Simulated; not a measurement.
## Quasiparticle gap of Cs4Cd3PbCl12 (ordered model alloy, started on the CsPbCl3 lattice) (Im-3m)

Wanted: the gap of Cs4Cd3PbCl12 (ordered model alloy, started on the CsPbCl3 lattice) (Im-3m) with a many-body correction, and the time that it takes.

Main program and level: unnamed code; LDA, then G0W0 on it, plane waves, PAW.

**1. Set-up**

The structure is cubic, space group Im-3m (No. 229). The conventional cell has a = 11.200 Å, b = 11.200 Å, c = 11.200 Å, α = 90.00°, β = 90.00°, γ = 90.00°. Nearest to Cs lie 12 Cl at 3.96 Å. Nearest to Cd lie 6 Cl at 2.80 Å. Nearest to Pb lie 6 Cl at 2.80 Å. Nearest to Cl lie 1 Pb at 2.80 Å and 1 Cd at 2.80 Å and 4 Cs at 3.96 Å. Nearest to Cl lie 2 Cd at 2.80 Å and 4 Cs at 3.96 Å. It derives from CsPbCl3. Farther neighbours and most contacts between anions are not listed.

The start is a generated structure, not a measured one. Spin-orbit coupling is left out unless a step names it.

The logs state that the PAW files were generated under PBE.

**2. Relaxing the structure**

The structure is relaxed first.

This step: DFT, LDA, plane waves, PAW; PAW set soft_1.

Contents of input.yaml:

```yaml
crystal:
  lattice:
    - [-5.5998970888, 5.5998970888, 5.5998970888]
    - [5.5998970888, -5.5998970888, 5.5998970888]
    - [5.5998970888, 5.5998970888, -5.5998970888]
  atoms:
    - { symbol: Cs, position: [0.0, 0.0, 0.0] }
    - { symbol: Cs, position: [0.5, 0.5, 0.0] }
    - { symbol: Cs, position: [0.5, 0.0, 0.5] }
    - { symbol: Cs, position: [0.0, 0.5, 0.5] }
    - { symbol: Cd, position: [0.5, 0.5, 0.5] }
    - { symbol: Pb, position: [0.0, 0.0, 0.5] }
    - { symbol: Cd, position: [0.0, 0.5, 0.0] }
    - { symbol: Cd, position: [0.5, 0.0, 0.0] }
    - { symbol: Cl, position: [0.25, 0.25, 0.5] }
    - { symbol: Cl, position: [0.75, 0.75, 0.5] }
    - { symbol: Cl, position: [0.75, 0.25, 0.0] }
    - { symbol: Cl, position: [0.25, 0.75, 0.0] }
    - { symbol: Cl, position: [0.5, 0.25, 0.25] }
    - { symbol: Cl, position: [0.0, 0.75, 0.25] }
    - { symbol: Cl, position: [0.0, 0.25, 0.75] }
    - { symbol: Cl, position: [0.5, 0.75, 0.75] }
    - { symbol: Cl, position: [0.25, 0.5, 0.25] }
    - { symbol: Cl, position: [0.75, 0.0, 0.25] }
    - { symbol: Cl, position: [0.75, 0.5, 0.75] }
    - { symbol: Cl, position: [0.25, 0.0, 0.75] }
kpoints:
  mp_grid: { grid: [2, 2, 2] }
hamiltonian:
  xc: lda
  pseudopotentials: { kind: paw, paw: { folder: soft_1 }, xc_functional: pbe }
scf:
  occupations: { method: fermi_dirac, width: 0.02 }
relax:
  f_tol: 0.02
  max_steps: 100
  cell: {}
```

On the command line:

```sh
$ dft run input.yaml --threads 4 --pin off --max-ram 17510MiB --backend cpu --events-out ev --progress --plain --runs-dir out
```

Numbers of over 12 decimals in the logs are rounded to 6 here.

The log of the run:

```text
Engine: dft, aarch64-unknown-linux-gnu
Pseudopotentials: kind: paw
Pseudopotential: Cs, paw, valence charge 9, recommended cutoff 420 eV (normal), soft_1/Cs.paw
Pseudopotential: Cd, paw, valence charge 20, recommended cutoff 420 eV (normal), soft_1/Cd.paw
Pseudopotential: Pb, paw, valence charge 14, recommended cutoff 420 eV (normal), soft_1/Pb.paw
Pseudopotential: Cl, paw, valence charge 7, recommended cutoff 420 eV (normal), soft_1/Cl.paw
Functional definition: SPW92
  exchange = slater_x
  correlation = pw_c
Crystal: 20 atoms, lattice volume = 702.425 Å³
Basis set: ecut = 420 eV, 13811 PW (Γ)
Bands: 117, of which v1, the nominal top of the filled ones, is band 97 counted from 1 (96 counted from 0)
Symmetry: 48 space group operations
Space group: Im-3m (ITA 229), of the structure as read, at distance tolerance 8.9e-5 Å
k-points: 3 of 8
Non-local potential: Cs, projectors of the file, l = 0: 3, l = 1: 2, l = 2: 2, l = 3: 2
Non-local potential: Cd, projectors of the file, l = 0: 3, l = 1: 2, l = 2: 2, l = 3: 1
Non-local potential: Pb, projectors of the file, l = 0: 2, l = 1: 2, l = 2: 2, l = 3: 1
Non-local potential: Cl, projectors of the file, l = 0: 2, l = 1: 2, l = 2: 1
PAW form: soft (Blöchl's): semilocal exchange-correlation on the pseudo side does not see the compensation charge
PAW frozen core: Cs, regenerated for the run's functional, and the local potential with it (the file was generated under x = pbe(κ = 0.804, μ = 0.219515), c = pbe(β = 0.066725))
PAW frozen core: Cd, regenerated for the run's functional, and the local potential with it (the file was generated under x = pbe(κ = 0.804, μ = 0.219515), c = pbe(β = 0.066725))
PAW frozen core: Pb, regenerated for the run's functional, and the local potential with it (the file was generated under x = pbe(κ = 0.804, μ = 0.219515), c = pbe(β = 0.066725))
PAW frozen core: Cl, regenerated for the run's functional, and the local potential with it (the file was generated under x = pbe(κ = 0.804, μ = 0.219515), c = pbe(β = 0.066725))
PAW one-centre angular grid: Cs, 194 points (default); XC on 64 Gauss nodes
PAW one-centre angular grid: Cd, 590 points (default); XC on 64 Gauss nodes
PAW one-centre angular grid: Pb, 590 points (default); XC on 64 Gauss nodes
PAW one-centre angular grid: Cl, 110 points (default); XC on 64 Gauss nodes
Initial density: superposition of atomic densities (chi_scale 0.1, normalization cell, long waves kept (reshape's long-wave potential 0.07 eV rms))
Initial wavefunctions: pseudopotential atomic-orbital guess
Functional: x = slater, c = lda
SCF iter   1: F=—  HF=-70543.685502 eV  |F-HF|=—  |Δ(HF+E_count)|=         —  Δρ=4.69e-2  dr2=2.84e1  ethr=3.10e-3  ⟨swp⟩=8.3  Hψ=1580  notcnv=0  defer=14
preconditioner: auto → Resta (q_TF=auto, 2.202 Å⁻¹)  ε∞=3.4  [insulator: Δε(μ)=0.487 eV  Ē_g=11.458 eV  σ=0.020 eV  W_gap=1.00  n_scr=134 (ndim 8)  ℏωp=17.8 eV  f_vac=0.031  D(μ)=0.00/eV (n_scr^D=0)  ε∞_Penn≈3.4]
SCF iter   2: F=—  HF=-70535.105865 eV  |F-HF|=—  |Δ(HF+E_count)|=    8.58e0  Δρ=1.26e-2  dr2=2.69e0  ethr=3.10e-3  ⟨swp⟩=5.0  Hψ=764  notcnv=0  defer=36
SCF iter   3: F=—  HF=-70534.065478 eV  |F-HF|=—  |Δ(HF+E_count)|=    1.04e0  Δρ=5.50e-3  dr2=6.73e-1  ethr=1.39e-3  ⟨swp⟩=4.0  Hψ=636  notcnv=0  defer=38
SCF iter   4: F=—  HF=-70533.723079 eV  |F-HF|=—  |Δ(HF+E_count)|=   3.42e-1  Δρ=2.08e-3  dr2=6.66e-2  ethr=3.47e-4  ⟨swp⟩=4.7  Hψ=646  notcnv=0  defer=40
SCF iter   5: F=—  HF=-70533.697432 eV  |F-HF|=—  |Δ(HF+E_count)|=   2.56e-2  Δρ=7.03e-4  dr2=5.90e-3  ethr=3.43e-5  ⟨swp⟩=3.3  Hψ=614  notcnv=0  defer=43
SCF iter   6: F=—  HF=-70533.696699 eV  |F-HF|=—  |Δ(HF+E_count)|=   7.33e-4  Δρ=1.85e-4  dr2=2.81e-4  ethr=3.04e-6  ⟨swp⟩=2.0  Hψ=465  notcnv=0  defer=43
SCF iter   7: F=—  HF=-70533.696755 eV  |F-HF|=—  |Δ(HF+E_count)|=   5.51e-5  Δρ=6.54e-5  dr2=3.08e-5  ethr=1.45e-7  ⟨swp⟩=2.0  Hψ=536  notcnv=0  defer=43
SCF iter   8: F=—  HF=-70533.697249 eV  |F-HF|=—  |Δ(HF+E_count)|=   4.94e-4  Δρ=1.90e-5  dr2=2.68e-6  ethr=1.59e-8  ⟨swp⟩=2.0  Hψ=599  notcnv=0  defer=43
SCF iter   9: F=—  HF=-70533.697249 eV  |F-HF|=—  |Δ(HF+E_count)|=   1.54e-7  Δρ=4.44e-6  dr2=1.44e-7  ethr=1.38e-9  ⟨swp⟩=2.0  Hψ=599  notcnv=0  defer=43
SCF iter  10: F=-70533.697249 eV  HF=-70533.697249 eV  |F-HF|=6.26e-9  |Δ(HF+E_count)|=   9.43e-8  Δρ=1.77e-6  dr2=2.46e-8  ethr=5.15e-11  ⟨swp⟩=5.0  Hψ=1114  notcnv=0
SCF 1 converged in 10 iterations: F = -70533.697249 eV  dr2 = 2.46e-8
  greatest PAW one-centre occupation: 1.000 electrons in one spin orbital (limit 2), on the Cd atom at site 7 (counted from 0), in its partial waves of l = 0
relax step   1: F+E_penalty+E_count = -70533.69724871 eV  Δ(F+E_penalty+E_count) = +0.000e0 eV  max|allowed force component| = 7.712e-1 eV/Å  Δτ_max = 0.0000 Å  P = -4.779 GPa  Ω = 702.425 Å³  (10 SCF iters, dr2 threshold 1.00e-7 eV, accepted)
[...]
relax step   2: F+E_penalty+E_count = -70536.22246229 eV  Δ(F+E_penalty+E_count) = -2.525e0 eV  max|allowed force component| = 2.695e-1 eV/Å  Δτ_max = 0.1035 Å  P = -2.530 GPa  Ω = 612.628 Å³  energy of the carried Pulay correction = +4.482e-3 eV  (6 SCF iters, dr2 threshold 2.00e-6 eV, accepted)
[...]
relax step   3: F+E_penalty+E_count = -70536.37056149 eV  Δ(F+E_penalty+E_count) = -1.481e-1 eV  max|allowed force component| = 2.947e-1 eV/Å  Δτ_max = 0.0419 Å  P = +2.700 GPa  Ω = 534.198 Å³  energy of the carried Pulay correction = +8.932e-3 eV  (6 SCF iters, dr2 threshold 2.00e-6 eV, accepted)
[...]
relax step   4: F+E_penalty+E_count = -70536.63482458 eV  Δ(F+E_penalty+E_count) = -2.643e-1 eV  max|allowed force component| = 9.660e-2 eV/Å  Δτ_max = 0.0260 Å  P = -0.205 GPa  Ω = 569.439 Å³  energy of the carried Pulay correction = +6.864e-3 eV  (6 SCF iters, dr2 threshold 2.00e-6 eV, accepted)
[...]
relax step   5: F+E_penalty+E_count = -70536.63815367 eV  Δ(F+E_penalty+E_count) = -3.329e-3 eV  max|allowed force component| = 5.207e-2 eV/Å  Δτ_max = 0.0137 Å  P = -0.066 GPa  Ω = 567.685 Å³  energy of the carried Pulay correction = +6.964e-3 eV  (4 SCF iters, dr2 threshold 5.83e-7 eV, accepted)
[...]
relax step   6: F+E_penalty+E_count = -70536.63918431 eV  Δ(F+E_penalty+E_count) = -1.031e-3 eV  max|allowed force component| = 1.139e-3 eV/Å  Δτ_max = 0.0052 Å  P = +0.006 GPa  Ω = 566.499 Å³  energy of the carried Pulay correction = +7.032e-3 eV  (5 SCF iters, dr2 threshold 1.69e-7 eV, accepted)
[...]
relax step   7: F+E_penalty+E_count = -70536.63343785 eV  Δ(F+E_penalty+E_count) = +5.746e-3 eV  max|allowed force component| = 1.187e-3 eV/Å  Δτ_max = 0.0000 Å  P = +0.002 GPa  Ω = 566.499 Å³  stress off target by 1.54e-3 GPa  SCF on the basis re-selected at this cell (its energy is not comparable with the rows above)  (6 SCF iters)
basis re-selected at this cell: Δ(F+E_penalty+E_count) = +5.746e-3 eV, ΔP = -0.005 GPa vs the last step (what re-selecting the basis moved, of the pressure what is left beyond the Pulay correction that the steps carried, after the strain that the cell walked since its last selection, with what the two solves' SCF thresholds leave and, on support functions, any second-order correction that the steps lacked; it is no measure of the basis error at this ecutwfc). The dense FFT grid was sized anew with the basis: this SCF ran on 64×64×64 points, the steps before it on 72×72×72, so part of this shift can come from that change (see relax.cell in the input reference). [rest of the remark cut]
SCF converged after 6 iterations
Free energy (F): -70536.633438 eV
Harris-Foulkes:  -70536.633438 eV  (|F-HF|=1.46e-11)
Internal energy: -70536.633438 eV  (E = F + TS)
E sigma→0 (E₀):  -70536.633438 eV
Fermi energy:    5.922385 eV
--- Per-component energies (eV) ---
  E_band       = -2047.794531
  E_kinetic    = 4030.967855
  E_local      = -19583.462401  (includes V_loc(G=0)·N_el)
  E_nonlocal   = 1192.576825
  E_hartree    = 8512.536551
  E_xc         = -2664.295895
  E_vxc        = -2677.763597  (∫ρ·V_xc dr)
  E_paw        = -49066.880977  (= ΣΔE_a)
  E_vpaw       = -2035.188939  (= ΣTr[D̂ρ^β])
  E_aug_tail   = 0.002210  (compensation charges beyond the density's cutoff)
  E_ewald      = -12963.667830
  E_core_change = 5.590226  (= ΣΔE_core)
  E_smearing   = -0.000000  (= −TS)
  E_closure    = 0.000000  (closes the sum)
  Σ components = -70536.633438   (vs F -70536.633438, Δ=0.00e0)
--- Forces (eV/Å), atoms counted from 1 ---
  atom   1  Cs    -0.00000000    -0.00000000     0.00000000
  atom   2  Cs    -0.00000000    -0.00000000     0.00000000
  atom   3  Cs    -0.00000000     0.00000000     0.00000000
  atom   4  Cs    -0.00000000     0.00000000    -0.00000000
  atom   5  Cd    -0.00000000    -0.00000000     0.00000000
  atom   6  Pb    -0.00000000    -0.00000000     0.00000000
  atom   7  Cd    -0.00000000    -0.00000000     0.00000000
  atom   8  Cd    -0.00000000    -0.00000000    -0.00000000
  atom   9  Cl     0.00000000    -0.00000000     0.00118650
  atom  10  Cl    -0.00000000    -0.00000000    -0.00118650
  atom  11  Cl    -0.00000000    -0.00000000     0.00000000
  atom  12  Cl    -0.00000000    -0.00000000     0.00000000
  atom  13  Cl     0.00000000    -0.00000000    -0.00000000
  atom  14  Cl    -0.00118650     0.00000000     0.00000000
  atom  15  Cl     0.00118650    -0.00000000    -0.00000000
  atom  16  Cl     0.00000000     0.00000000     0.00000000
  atom  17  Cl     0.00000000     0.00000000     0.00000000
  atom  18  Cl    -0.00000000    -0.00118650     0.00000000
  atom  19  Cl    -0.00000000     0.00000000    -0.00000000
  atom  20  Cl     0.00000000     0.00118650     0.00000000
  max |Σ_I F_I| component: 5.83e-18 eV/Å
--- Stress (GPa, compression-positive) ---
        0.001544      -0.000000       0.000000
        0.000000       0.001544      -0.000000
       -0.000000       0.000000       0.001544
  P = ⅓ Tr σ = 0.0015 GPa (0.015 kbar)
--- Relaxed structure (6 steps of the walk, 6 accepted, 1 SCFs on fresh bases) ---
  F+E_penalty+E_count = -70536.63343785 eV   max|allowed force component| = 1.187e-3 eV/Å   (the final SCF, on the basis selected at the relaxed cell)
  cell:  # Å, volume = 566.4993 Å³
    - [-5.212505, 5.212505, 5.212505]
    - [5.212505, -5.212505, 5.212505]
    - [5.212505, 5.212505, -5.212505]
  atoms:
    - { symbol: Cs, position: [0, 0, 1.2778331860269409e-19] }
    - { symbol: Cs, position: [0.5, 0.5, 1.2778331860269384e-19] }
    - { symbol: Cs, position: [0.5, 0, 0.5] }
    - { symbol: Cs, position: [0, 0.5, 0.5] }
    - { symbol: Cd, position: [0.5, 0.5, 0.5] }
    - { symbol: Pb, position: [0.0, 0.0, 0.5] }
    - { symbol: Cd, position: [0.0, 0.5, 0.0] }
    - { symbol: Cd, position: [0.5, 0.0, 0.0] }
    - { symbol: Cl, position: [0.261417, 0.261417, 0.5] }
    - { symbol: Cl, position: [0.738583, 0.738583, 0.5] }
    - { symbol: Cl, position: [0.75, 0.250000, 0.0] }
    - { symbol: Cl, position: [0.250000, 0.75, 0.0] }
    - { symbol: Cl, position: [0.5, 0.250000, 0.25] }
    - { symbol: Cl, position: [0.0, 0.738583, 0.238583] }
    - { symbol: Cl, position: [0.0, 0.261417, 0.761417] }
    - { symbol: Cl, position: [0.5, 0.750000, 0.750000] }
    - { symbol: Cl, position: [0.250000, 0.5, 0.25] }
    - { symbol: Cl, position: [0.738583, 0.0, 0.238583] }
    - { symbol: Cl, position: [0.750000, 0.5, 0.750000] }
    - { symbol: Cl, position: [0.261417, 0.0, 0.761417] }
```

It took 27 s on 4 threads of Arm Neoverse V1, shared host; peak memory 1.4 GiB; 1.7 min of CPU time.

The steps of the relaxation:

| step | energy less that of the first step (eV) | largest force component (eV/Å) | pressure (GPa) | volume (Å³) |
| --- | --- | --- | --- | --- |
| 1 | 0.0000 | 0.7712 | -4.78 | 702.43 |
| 2 | -2.5252 | 0.2695 | -2.53 | 612.63 |
| 3 | -2.6733 | 0.2947 | 2.70 | 534.20 |
| 4 | -2.9376 | 0.0966 | -0.21 | 569.44 |
| 5 | -2.9409 | 0.0521 | -0.07 | 567.69 |
| 6 | -2.9419 | 0.0011 | 0.01 | 566.50 |
| 7* | -2.9362 | 0.0012 | 0.00 | 566.50 |

Relaxation steps marked * repeat the geometry before them on a plane-wave basis chosen anew for their cell, so energy and pressure can jump there.

Forces are held to the 48 operations that the run works with; a distortion that breaks them can't arise in this run.

| conventional cell, symmetrised | before | after | change |
| --- | --- | --- | --- |
| a (Å) | 11.200 | 10.425 | -6.9 % |
| b (Å) | 11.200 | 10.425 | -6.9 % |
| c (Å) | 11.200 | 10.425 | -6.9 % |
| volume (Å³/atom) | 35.12 | 28.32 | -19.4 % |

The atoms that moved most (Å, as changes of fractional coordinates times the final cell):

| atom | dx | dy | dz | length |
| --- | --- | --- | --- | --- |
| Cl9 | 0.000 | 0.000 | 0.119 | 0.119 |
| Cl15 | 0.119 | 0.000 | 0.000 | 0.119 |
| Cl20 | 0.000 | 0.119 | 0.000 | 0.119 |
| Cl14 | -0.119 | 0.000 | 0.000 | 0.119 |
| Cl18 | 0.000 | -0.119 | 0.000 | 0.119 |
| Cl10 | 0.000 | 0.000 | -0.119 | 0.119 |

The relaxed structure:

```cif
data_structure
_symmetry_space_group_name_H-M 'P 1'
_symmetry_Int_Tables_number 1
_cell_length_a 9.0283
_cell_length_b 9.0283
_cell_length_c 9.0283
_cell_angle_alpha 109.471
_cell_angle_beta 109.471
_cell_angle_gamma 109.471
_cell_volume 566.50
loop_
_atom_site_label
_atom_site_type_symbol
_atom_site_fract_x
_atom_site_fract_y
_atom_site_fract_z
_atom_site_occupancy
Cs1 Cs 0.00000 0.00000 0.00000 1
Cs2 Cs 0.50000 0.50000 0.00000 1
Cs3 Cs 0.50000 0.00000 0.50000 1
Cs4 Cs 0.00000 0.50000 0.50000 1
Cd5 Cd 0.50000 0.50000 0.50000 1
Pb6 Pb 0.00000 0.00000 0.50000 1
Cd7 Cd 0.00000 0.50000 0.00000 1
Cd8 Cd 0.50000 0.00000 0.00000 1
Cl9 Cl 0.26142 0.26142 0.50000 1
Cl10 Cl 0.73858 0.73858 0.50000 1
Cl11 Cl 0.75000 0.25000 0.00000 1
Cl12 Cl 0.25000 0.75000 0.00000 1
Cl13 Cl 0.50000 0.25000 0.25000 1
Cl14 Cl 0.00000 0.73858 0.23858 1
Cl15 Cl 0.00000 0.26142 0.76142 1
Cl16 Cl 0.50000 0.75000 0.75000 1
Cl17 Cl 0.25000 0.50000 0.25000 1
Cl18 Cl 0.73858 0.00000 0.23858 1
Cl19 Cl 0.75000 0.50000 0.75000 1
Cl20 Cl 0.26142 0.00000 0.76142 1
```

(Part 1 of 3 ends here.)

[Paths, hosts, dates, memory and timing lines, banners, echoed tables and standing remarks are left out of the program output.]

[Logs are printed without paths, hosts, clocks, repeated set-up lines and the standing remarks that a program may print on its own settings, such as how far it seeks lower states.]

[Runs of the session that timed out or met a known fault of the program may be left out.]

[Cells called generated may have been cut or substituted from an entry of the Crystallography Open Database or the Materials Project.]

[Hosts, paths, dates, database ids (printed as entryN), source tags and the programs' standing remarks are cut or masked in the printed files.]

[Where an RPA ε∞ is given, it is that of the G0W0 mesh and is not shown converged in it. Names of k-points follow the symmetry that the program found, which can be lower than the space group named. Band edges on a path are those of the sampled points; other points can move an edge, and change direct to indirect where valleys lie close.]

[Hybrid gaps are those of their k-mesh and are not shown converged in it.]
